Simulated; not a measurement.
**AlGaAs2: gaps of superlattices**

Wanted: a short ladder of methods on each member of a series (AlGaAs2; superlattices).

Program: an electronic-structure code. Level of theory: PBEsol, HSE06 and G0W0, plane waves, PAW. Results are calculated unless marked as measured.

The structure was built from a prototype and need not be the compound's stable phase.

### Step 1. Set-up

The structure is tetragonal, space group P-4m2 (No. 115). Conventional cell: a = 4.013 Å, b = 4.013 Å, c = 5.653 Å, α = 90.00°, β = 90.00°, γ = 90.00°. Nearest to Ga lie 4 As at 2.46 Å. Nearest to As lie 2 Al at 2.45 Å and 2 Ga at 2.46 Å. Nearest to Al lie 4 As at 2.45 Å. It derives from GaAs. Farther neighbours are not listed.

Structure file:

```cif
data_structure
_symmetry_space_group_name_H-M 'P 1'
_symmetry_Int_Tables_number 1
_cell_length_a 4.0130
_cell_length_b 4.0130
_cell_length_c 5.6531
_cell_angle_alpha 90.000
_cell_angle_beta 90.000
_cell_angle_gamma 90.000
_cell_volume 91.04
loop_
_atom_site_label
_atom_site_type_symbol
_atom_site_fract_x
_atom_site_fract_y
_atom_site_fract_z
_atom_site_occupancy
Ga1 Ga 0.00000 0.00000 0.12487 1
As2 As 0.50000 0.00000 0.37511 1
Al3 Al 0.50000 0.50000 0.62482 1
As4 As 0.00000 0.50000 0.87458 1
```

The structure was relaxed with PBEsol. The default PAW set here is soft_1. Its files were made with PBE; for other functionals the partial waves and projectors stay those of PBE.

### Step 2. AlGaAs2, (GaAs)1(AlAs)1 along [001]: PBEsol

The cheap functional maps the bands first; the places of the edges decide which points the dearer methods must see.

This step: DFT, PBEsol, plane waves, PAW.

Contents of input.yaml:

```yaml
crystal:
  lattice:
    - [4.01296371, 0.0, 0.0]
    - [0.0, 4.0129615561, 0.0]
    - [0.0, 0.0, 5.6531360354]
  atoms:
    - { symbol: Ga, position: [0.0, 0.0, 0.124869138] }
    - { symbol: As, position: [0.5, 0.0, 0.3751067991] }
    - { symbol: Al, position: [0.5, 0.5, 0.6248211407] }
    - { symbol: As, position: [0.0, 0.5, 0.8745754091] }
kpoints:
  mp_grid: { grid: [6, 6, 4] }
  band_path:
    path:
      - [[0.0, 0.0, 0.0], [0.5, 0.0, 0.0], [0.5, 0.5, 0.0], [0.0, 0.5, 0.0], [0.0, 0.0, 0.0], [0.0, 0.0, 0.5], [0.5, 0.0, 0.5], [0.5, 0.5, 0.5], [0.0, 0.5, 0.5], [0.0, 0.0, 0.5]]
      - [[0.5, 0.0, 0.0], [0.5, 0.0, 0.5]]
      - [[0.0, 0.5, 0.0], [0.0, 0.5, 0.5]]
      - [[0.5, 0.5, 0.0], [0.5, 0.5, 0.5]]
    npoints: 10
hamiltonian:
  xc: pbesol
  pseudopotentials: { kind: paw, paw: { folder: "./paw" } }
scf:
  occupations: { method: fermi_dirac, width: 0.02 }
  n_extra_bands: 5
output:
  eigenvalues: true
  forces: true
  stress: true
  write_density: true
  write_potential: true
  elf: true
  volumetric_format: npy
```

Started as:

```bash
$ dft run input.yaml --threads 3 --pin off --max-ram 92160MiB --backend cuda --events-out ev --progress --plain --runs-dir out --devices 1 --max-vram 13GiB
```

Numbers of over 12 decimals in the logs are rounded to 6 here.

Log:

```text
Warning: <dir> the record states the generating functional pbe (its physics header spells it `PBE`), which answers neither for hamiltonian.xc's functional nor for the pbesol family's — results may be inconsistent (PPs are generated against a specific XC)
Warning: <dir> the record states the generating functional pbe (its physics header spells it `PBE`), which answers neither for hamiltonian.xc's functional nor for the pbesol family's — results may be inconsistent (PPs are generated against a specific XC)
Warning: <dir> the record states the generating functional pbe (its physics header spells it `PBE`), which answers neither for hamiltonian.xc's functional nor for the pbesol family's — results may be inconsistent (PPs are generated against a specific XC)
scf.n_extra_bands = 5 over 23 filled bands (N_el = 46.0): the run solves 28 bands
GPUs: using 1 of 1 available (devices: 1).
Engine: dft, x86_64-unknown-linux-gnu
Pseudopotentials: kind: paw
Pseudopotential: Ga, paw, valence charge 13, recommended cutoff 420 eV (normal), <dir>
Pseudopotential: As, paw, valence charge 15, recommended cutoff 420 eV (normal), <dir>
Pseudopotential: Al, paw, valence charge 3, recommended cutoff 420 eV (normal), <dir>
Functional definition: PBEsol
  exchange = pbesol_x
  correlation = pbesol_c
device memory: the entry about to start is reckoned to put 2.2 GiB on a device that reports 73.3 GiB free (of which the cap on the GPU budget leaves the run 13.0 GiB)
GPU FFT provider: cuFFT
GPU libraries: cuBLAS 13.8.2, cuFFT 12.4.0, cuSOLVER 12.3.4
Crystal: 4 atoms, lattice volume = 91.037 Å³
Basis set: ecut = 420 eV, 1787 PW (Γ), exchange–correlation on 54×54×80 points (8 copies of the dense FFT grid, shifted against one another)
Bands: 28, of which v1, the nominal top of the filled ones, is band 23 counted from 1 (22 counted from 0)
Symmetry: 4 space group operations
Space group: Pmm2 (ITA 25), of the structure as read, at distance tolerance 4.5e-5 Å
k-points: 48 of 144 (time reversal used)
Non-local potential: Ga, projectors of the file, l = 0: 2, l = 1: 2, l = 2: 3, l = 3: 1
Non-local potential: As, projectors of the file, l = 0: 2, l = 1: 2, l = 2: 3, l = 3: 1
Non-local potential: Al, projectors of the file, l = 0: 2, l = 1: 2, l = 2: 1
PAW form: soft (Blöchl's): semilocal exchange-correlation on the pseudo side does not see the compensation charge
PAW frozen core: Ga, regenerated for the run's functional, and the local potential with it (the file was generated under x = pbe(κ = 0.804, μ = 0.219515), c = pbe(β = 0.066725))
PAW frozen core: As, regenerated for the run's functional, and the local potential with it (the file was generated under x = pbe(κ = 0.804, μ = 0.219515), c = pbe(β = 0.066725))
[...]
SCF iter   2: F=—  HF=-13895.389184 eV  |F-HF|=—  |Δ(HF+E_count)|=   1.93e-1  Δρ=2.24e-2  dr2=3.62e-1  ethr=2.41e-3  ⟨swp⟩=2.0  Hψ=1944  notcnv=0  defer=23
SCF iter   3: F=—  HF=-13895.300023 eV  |F-HF|=—  |Δ(HF+E_count)|=   8.92e-2  Δρ=3.61e-3  dr2=1.16e-2  ethr=7.87e-4  ⟨swp⟩=2.0  Hψ=2160  notcnv=0  defer=24
SCF iter   4: F=—  HF=-13895.289513 eV  |F-HF|=—  |Δ(HF+E_count)|=   1.05e-2  Δρ=1.85e-3  dr2=2.45e-3  ethr=2.53e-5  ⟨swp⟩=3.0  Hψ=2759  notcnv=0  defer=24
SCF iter   5: F=—  HF=-13895.291189 eV  |F-HF|=—  |Δ(HF+E_count)|=   1.68e-3  Δρ=4.35e-4  dr2=1.82e-4  ethr=5.33e-6  ⟨swp⟩=2.0  Hψ=2159  notcnv=0  defer=24
SCF iter   6: F=—  HF=-13895.291122 eV  |F-HF|=—  |Δ(HF+E_count)|=   6.78e-5  Δρ=1.68e-4  dr2=2.81e-5  ethr=3.95e-7  ⟨swp⟩=2.0  Hψ=2424  notcnv=0  defer=24
SCF iter   7: F=—  HF=-13895.291281 eV  |F-HF|=—  |Δ(HF+E_count)|=   1.59e-4  Δρ=5.97e-5  dr2=1.90e-6  ethr=6.10e-8  ⟨swp⟩=2.0  Hψ=2453  notcnv=0  defer=23
SCF iter   8: F=-13895.291284 eV  HF=-13895.291284 eV  |F-HF|=7.41e-8  |Δ(HF+E_count)|=   2.79e-6  Δρ=8.04e-6  dr2=5.68e-8  ethr=2.17e-10  ⟨swp⟩=9.3  Hψ=10885  notcnv=0
SCF 1 converged in 8 iterations: F = -13895.291284 eV  dr2 = 5.68e-8
[...]
device memory: the entry about to start is reckoned to put 1.3 GiB on a device that reports 71.8 GiB free (of which the cap on the GPU budget leaves the run 13.0 GiB)
NSCF: frozen V_eff on 124 k-points
SCF converged after 8 iterations
Free energy (F): -13895.291284 eV
Harris-Foulkes:  -13895.291284 eV  (|F-HF|=7.41e-8)
Internal energy: -13895.291284 eV  (E = F + TS)
E sigma→0 (E₀):  -13895.291284 eV
Fermi energy:    7.333174 eV
--- Per-component energies (eV) ---
  E_band       = -606.385819
  E_kinetic    = 330.454465
  E_local      = -6341.955272  (includes V_loc(G=0)·N_el)
  E_nonlocal   = -865.722198
  E_hartree    = 3570.642611
  E_xc         = -240.139870
  E_vxc        = -232.827623  (∫ρ·V_xc dr)
  E_paw        = -6351.434012  (= ΣΔE_a)
  E_vpaw       = -637.611414  (= ΣTr[D̂ρ^β])
  E_aug_tail   = -0.000273  (compensation charges beyond the density's cutoff)
  E_ewald      = -3999.951715
  E_core_change = 2.814979  (= ΣΔE_core)
  E_smearing   = -0.000000  (= −TS)
  E_closure    = -0.000000  (closes the sum)
  Σ components = -13895.291284   (vs F -13895.291284, Δ=0.00e0)
--- Forces (eV/Å), atoms counted from 1 ---
  atom   1  Ga     0.00000000     0.00000000    -0.00207070
  atom   2  As     0.00000000     0.00000000    -0.00057021
  atom   3  Al     0.00000000     0.00000000     0.00172754
  atom   4  As     0.00000000     0.00000000     0.00091433
  max |Σ_I F_I| component: 9.54e-7 eV/Å
--- Stress (GPa, compression-positive) ---
       -0.000227       0.000000       0.000000
        0.000000      -0.000982       0.000000
        0.000000       0.000000      -0.001329
  P = ⅓ Tr σ = -0.0008 GPa (-0.008 kbar)
--- Band table (eV; the first three rows and the last of 48) ---
  k-point 0: bands = [... 19 lower, 4.3995, 6.7969, 6.8270, 6.8271, 7.8386, 8.2346, 8.8970, 10.8074, ... 1 higher]
  k-point 1: bands = [... 19 lower, 4.6338, 5.1849, 6.2558, 6.2560, 8.2819, 9.1684, 9.7817, 10.1303, ... 1 higher]
  k-point 2: bands = [... 19 lower, 5.2060, 5.2066, 5.4190, 5.4196, 8.8007, 9.2031, 10.2597, 10.3350, ... 1 higher]
  k-point 47: bands = [... 19 lower, 3.3854, 3.5635, 3.7458, 3.7459, 11.2442, 11.2450, 11.6433, 12.2531, ... 1 higher]
```

Elapsed: 8.3 s, on 1 × NVIDIA H100 80GB HBM3 (shared by 6 runs) with 3 threads of AMD EPYC 7R13 (Zen 3), shared host; peak memory 0.96 GiB; 4.9 s of CPU time.

Numbers from this step:

* pressure: -8.46e-4 GPa
* filled bands: 23
* gap: 1.011 eV
* valence top at: Γ
* conduction bottom at: Γ
* least direct gap: 1.011 eV

The gap is direct, at Γ.

Electronic bands along the path, in eV, zero at the top of the highest nominally filled band:

```csv
point,band 20,band 21,band 22,band 23,band 24,band 25,band 26,band 27
Γ,-2.43,-0.03,0.00,0.00,1.01,1.41,2.07,3.98
halfway,-2.74,-2.03,-1.20,-0.22,1.97,2.82,4.16,4.41
X,-3.11,-3.10,-1.08,-1.05,2.86,3.13,5.56,5.68
halfway,-2.79,-2.78,-2.27,-2.22,2.55,2.71,3.09,3.77
S,-2.42,-2.40,-2.40,-2.38,1.36,1.36,1.45,2.39
halfway,-2.79,-2.78,-2.27,-2.22,2.55,2.71,3.09,3.77
Y,-3.11,-3.10,-1.08,-1.05,2.86,3.13,5.56,5.68
halfway,-2.74,-2.03,-1.20,-0.22,1.97,2.82,4.16,4.41
Γ,-2.43,-0.03,0.00,0.00,1.01,1.41,2.07,3.98
halfway,-2.19,-1.64,-0.57,-0.57,1.45,2.34,2.95,3.30
Z,-1.62,-1.62,-1.41,-1.41,1.97,2.38,3.43,3.51
halfway,-1.58,-1.46,-1.35,-1.19,2.23,2.90,4.22,4.47
U,-1.02,-1.00,-0.95,-0.91,1.02,1.99,4.46,4.47
halfway,-3.06,-2.87,-1.72,-1.72,3.02,3.69,4.06,4.16
R,-3.44,-3.26,-3.08,-3.08,4.42,4.42,4.82,5.43
halfway,-3.06,-2.86,-1.72,-1.72,3.02,3.69,4.06,4.16
T,-1.02,-1.00,-0.95,-0.91,1.02,1.99,4.46,4.47
halfway,-1.58,-1.46,-1.35,-1.19,2.23,2.90,4.22,4.47
Z,-1.62,-1.62,-1.41,-1.41,1.97,2.38,3.43,3.51
jump to X,-3.11,-3.10,-1.08,-1.05,2.86,3.13,5.56,5.68
halfway,-2.12,-2.02,-1.05,-1.00,2.18,2.82,4.44,4.62
U,-1.02,-1.00,-0.95,-0.91,1.02,1.99,4.46,4.47
jump to Y,-3.11,-3.10,-1.08,-1.05,2.86,3.13,5.56,5.68
halfway,-2.12,-2.02,-1.05,-1.00,2.18,2.82,4.44,4.62
T,-1.02,-1.00,-0.95,-0.91,1.02,1.99,4.46,4.47
jump to S,-2.42,-2.40,-2.40,-2.38,1.36,1.36,1.45,2.39
```

### Step 3. AlGaAs2, (GaAs)1(AlAs)1 along [001]: G0W0

Now the one-shot GW correction: screening in the RPA, then the self-energy of the levels asked for.

This step: G0W0 on PBEsol, plane waves, PAW.

input.yaml, the sections that differ from step 2:

```yaml
kpoints:
  mp_grid: { grid: [4, 4, 4] }
scf:
  occupations: { method: fixed }
gw:
  n_empty_bands: 271
  ecut_chi: 120.0
  qp_bands: [v2, c2]
  qp_kpoints: band_edges
  screening: { model: contour_deformation }
# crystal, hamiltonian: as in step 2
# output: removed
```

Log:

```text
[...]
GPUs: using 1 of 1 available (devices: 1).
[...]
GPU FFT provider: cuFFT
GPU libraries: cuBLAS 13.8.2, cuFFT 12.4.0, cuSOLVER 12.3.4
Crystal: 4 atoms, lattice volume = 91.037 Å³
Basis set: ecut = 420 eV, 1787 PW (Γ)
Bands: 28, of which v1, the nominal top of the filled ones, is band 23 counted from 1 (22 counted from 0)
Symmetry: 4 space group operations
[...]
k-points: 27 of 64 (time reversal used)
[...]
GPU buffer pool allocated for 29160 grid points (all kernels)
[...]
SCF iter   1: F=—  HF=-13895.502456 eV  |F-HF|=—  |Δ(HF+E_count)|=         —  Δρ=4.22e-2  dr2=1.15e0  ethr=3.10e-3  ⟨swp⟩=4.0  Hψ=2789  notcnv=0  defer=72
[...]
SCF iter   8: F=-13895.200753 eV  HF=-13895.200753 eV  |F-HF|=8.39e-8  |Δ(HF+E_count)|=   3.04e-6  Δρ=8.16e-6  dr2=5.97e-8  ethr=2.17e-10  ⟨swp⟩=7.6  Hψ=3443  notcnv=0
SCF 1 converged in 8 iterations: F = -13895.200753 eV  dr2 = 5.97e-8
[...]
NSCF: frozen V_eff on 27 k-points, pencils in batches of 32, up to order 112
[...]
NSCF: frozen V_eff on 27 k-points
G₀W₀ screening: q 1/27
[... further progress lines ...]
SCF converged after 8 iterations
Free energy (F): -13895.200753 eV
[...]
Internal energy: -13895.200753 eV  (E = F + TS)
E sigma→0 (E₀):  -13895.200753 eV
Fermi energy:    6.842082 eV
[...]
--- Band table (eV; the first three rows and the last of 27) ---
  k-point 0: bands = [... 19 lower, 4.4102, 6.8082, 6.8419, 6.8421, 7.8469, 8.2378, 8.9039, 10.8105, ... 1 higher]
  k-point 1: bands = [... 19 lower, 4.6447, 5.1950, 6.2691, 6.2693, 8.2861, 9.1733, 9.7911, 10.1345, ... 1 higher]
  k-point 2: bands = [... 19 lower, 5.2172, 5.2178, 5.4310, 5.4317, 8.8048, 9.2070, 10.2654, 10.3421, ... 1 higher]
  k-point 26: bands = [... 19 lower, 3.3962, 3.5731, 3.7525, 3.7526, 11.2515, 11.2524, 11.6550, 12.2616, ... 1 higher]
--- G₀W₀: contour deformation, 7 samples at zero and on the imaginary axis and 1 off it, 64 q-points, 271 empty bands' worth ---
  eigenvalues of the whole cell's RPA ε∞ on this k-mesh (on a slab, of 1 + 4πα/V) = 17.1478, 20.5386, 20.5426; static W/v taken at q = 0 is 0.050234
  gw.qp_kpoints: band_edges: 10 of 27 stored k-points solved, in 1 pass; an edge of the gap read off the rows below is read off those points alone
    valence top: of the k-points left out ik 4 came nearest to being solved in a further pass, in band 23 (counted from 1, as in the quasiparticle table): it holds the edge there only if its correction is more favourable than any solved in that band by at least 0.565 eV; those differ by 0.092 eV
    conduction bottom: of the k-points left out ik 4 came nearest to being solved in a further pass, in band 24 (counted from 1, as in the quasiparticle table): it holds the edge there only if its correction is more favourable than any solved in that band by at least 0.582 eV; those differ by 0.319 eV
    ik  band        ε_KS         Σx   Σc(E_QP)       V_xc       Z   E_QP_lin       E_QP  E_QP is
     0    22      6.8419   -16.3640     1.2147   -14.6637  0.7596     6.3500     6.3565  root
     0    23      6.8421   -16.3638     1.2146   -14.6637  0.7596     6.3502     6.3566  root
     0    24      7.8469   -10.5606    -3.7624   -14.7035  0.7731     8.2308     8.2274  root
     0    25      8.2378    -6.4598    -3.7491   -10.2734  0.7769     8.3024     8.3023  root
     1    22      6.2691   -15.9182     1.3686   -14.0512  0.7547     5.7636     5.7709  root
     1    23      6.2693   -15.9180     1.3684   -14.0513  0.7548     5.7638     5.7711  root
     1    24      8.2861    -6.8432    -3.7726   -10.7327  0.7751     8.4032     8.4029  root
     1    25      9.1733    -7.4230    -4.0050   -11.5840  0.7693     9.3299     9.3294  root
[...]
24    22      4.4322   -15.4165     1.9935   -12.8809  0.7329     3.8789     3.8901  root
    24    23      4.4598   -15.3581     2.0936   -12.6868  0.7309     3.8691     3.8822  root
    24    24      8.1927    -6.1416    -3.7009    -9.9041  0.7796     8.2544     8.2543  root
    24    25      8.1941    -6.1408    -3.7012    -9.9036  0.7796     8.2557     8.2556  root
```

Run time: 30 s. Hardware: 1 × NVIDIA H100 80GB HBM3 (shared by 6 runs) with 3 threads; peak memory 1.6 GiB.

This step gave:

```
bands summed                                 : 294
RPA ε∞ on this mesh (eigenvalues)            : 17.15, 20.54, 20.54
plane waves in the screening matrix          : 263
q-points in the mesh                         : 64
G0W0 gap on the mesh                         : 1.777 eV
k of the valence top                         : 0, 0, 0
k of the conduction bottom                   : 0, -0.5, -0.5
starting gap on the mesh                     : 1.005 eV
Z at the valence top                         : 0.7596
Z at the conduction bottom                   : 0.7736
least direct G0W0 gap on the computed points : 1.871 eV
```

The gap on the mesh goes from 1.00 eV to 1.78 eV, a correction of +0.77 eV. Between the two edge states, bare exchange in place of the xc potential would open the gap by 5.66 eV, and correlation takes back 4.90 eV.

### Step 4. AlGaAs2, (GaAs)1(AlAs)1 along [001]: HSE06

The screened hybrid is the usual rung above semilocal functionals: a quarter of exact exchange, cut off beyond a few ångström.

This step: DFT, HSE06, plane waves, PAW.

Contents of input.yaml:

```yaml
crystal:
  lattice:
    - [4.01296371, 0.0, 0.0]
    - [0.0, 4.0129615561, 0.0]
    - [0.0, 0.0, 5.6531360354]
  atoms:
    - { symbol: Ga, position: [0.0, 0.0, 0.124869138] }
    - { symbol: As, position: [0.5, 0.0, 0.3751067991] }
    - { symbol: Al, position: [0.5, 0.5, 0.6248211407] }
    - { symbol: As, position: [0.0, 0.5, 0.8745754091] }
kpoints:
  mp_grid: { grid: [4, 4, 4] }
  band_path:
    path:
      - [0.0, 0.0, 0.0]
      - [0.5, 0.0, 0.0]
      - [0.5, 0.5, 0.0]
      - [0.0, 0.5, 0.0]
      - [0.0, 0.0, 0.5]
      - [0.5, 0.0, 0.5]
      - [0.5, 0.5, 0.5]
      - [0.0, 0.5, 0.5]
    npoints: 1
hamiltonian:
  xc: hse06
  pseudopotentials: { kind: paw, paw: { folder: "./paw" } }
scf:
  occupations: { method: fixed }
  n_extra_bands: 5
output:
  eigenvalues: true
```

Log:

```text
[...]
GPUs: using 1 of 1 available (devices: 1).
[...]
davidson cushion auto → on  (no smearing: the cushion is to keep the highest requested band from converging to the state above it; pin scf.eigensolver.cushion to override)
[...]
GPU FFT provider: cuFFT
GPU libraries: cuBLAS 13.8.2, cuFFT 12.4.0, cuSOLVER 12.3.4
Crystal: 4 atoms, lattice volume = 91.037 Å³
Basis set: ecut = 420 eV, 1787 PW (Γ)
Bands: 28, of which v1, the nominal top of the filled ones, is band 23 counted from 1 (22 counted from 0)
Symmetry: 4 space group operations
[...]
k-points: 27 of 64 (time reversal used)
[...]
GPU buffer pool allocated for 29160 grid points (all kernels)
[...]
SCF iter   1: F=—  HF=-14034.381859 eV  |F-HF|=—  |Δ(HF+E_count)|=         —  Δρ=4.20e-2  dr2=1.09e0  ethr=1.00e-1  ⟨swp⟩=5.2  Hψ=2189  notcnv=0
[...]
hybrid SCF converged: 2 outer / 10 inner (+6 warm-up), last move |dexx| = 2.86e-6 eV, tail = 1.19e-7 eV
Stability not checked: this state was not tested for a lower state beside it, because the functional holds exact exchange (a hybrid, or Hartree-Fock), whose exchange loop this test does not read (fock_operator; see scf.lower_state_search)
Free energy (F): -14037.861852 eV
Frozen-core exchange: fock
[...]
Internal energy: -14037.861852 eV  (E = F + TS)
E sigma→0 (E₀):  -14037.861852 eV
Fermi energy:    6.516828 eV
[...]
--- Band table (eV; the first three rows and the last of 27) ---
  k-point 0: bands = [... 19 lower, 3.8726, 6.5124, 6.5126, 6.5168, 8.4686, 8.6504, 9.4002, 11.3625, ... 1 higher]
  k-point 1: bands = [... 19 lower, 4.1322, 4.9180, 5.9100, 5.9102, 8.7296, 9.6687, 10.3872, 10.6649, ... 1 higher]
  k-point 2: bands = [... 19 lower, 4.7609, 4.7617, 5.0037, 5.0046, 9.2938, 9.6723, 10.8679, 10.9228, ... 1 higher]
  k-point 26: bands = [... 19 lower, 2.8475, 2.9760, 3.2328, 3.2329, 11.7859, 11.7868, 12.4008, 12.9503, ... 1 higher]
```

The job ended after 42 s (1 × NVIDIA H100 80GB HBM3 (shared by 6 runs) with 3 threads; peak memory 1.2 GiB; 21 s of CPU time).

This step gave:

```yaml
gap: 1.878 eV
valence_top_at: Γ
conduction_bottom_at: T
least_direct_gap: 1.952 eV
exact_exchange_fraction: 0.25
```

The gap stands +0.87 eV against PBEsol, and the conduction bottom moves to (0.000, 0.500, 0.500).

[end of part 1 of 4]

[Paths, hosts, dates, memory and timing lines, banners, echoed tables and standing remarks are left out of the program output.]

[Logs are printed without paths, hosts, clocks, repeated set-up lines and the standing remarks that a program may print on its own settings, such as how far it seeks lower states.]

[Runs of the session that timed out or met a known fault of the program may be left out.]

[Cells called generated may have been cut or substituted from an entry of the Crystallography Open Database or the Materials Project.]

[Hosts, paths, dates, database ids (printed as entryN), source tags and the programs' standing remarks are cut or masked in the printed files.]
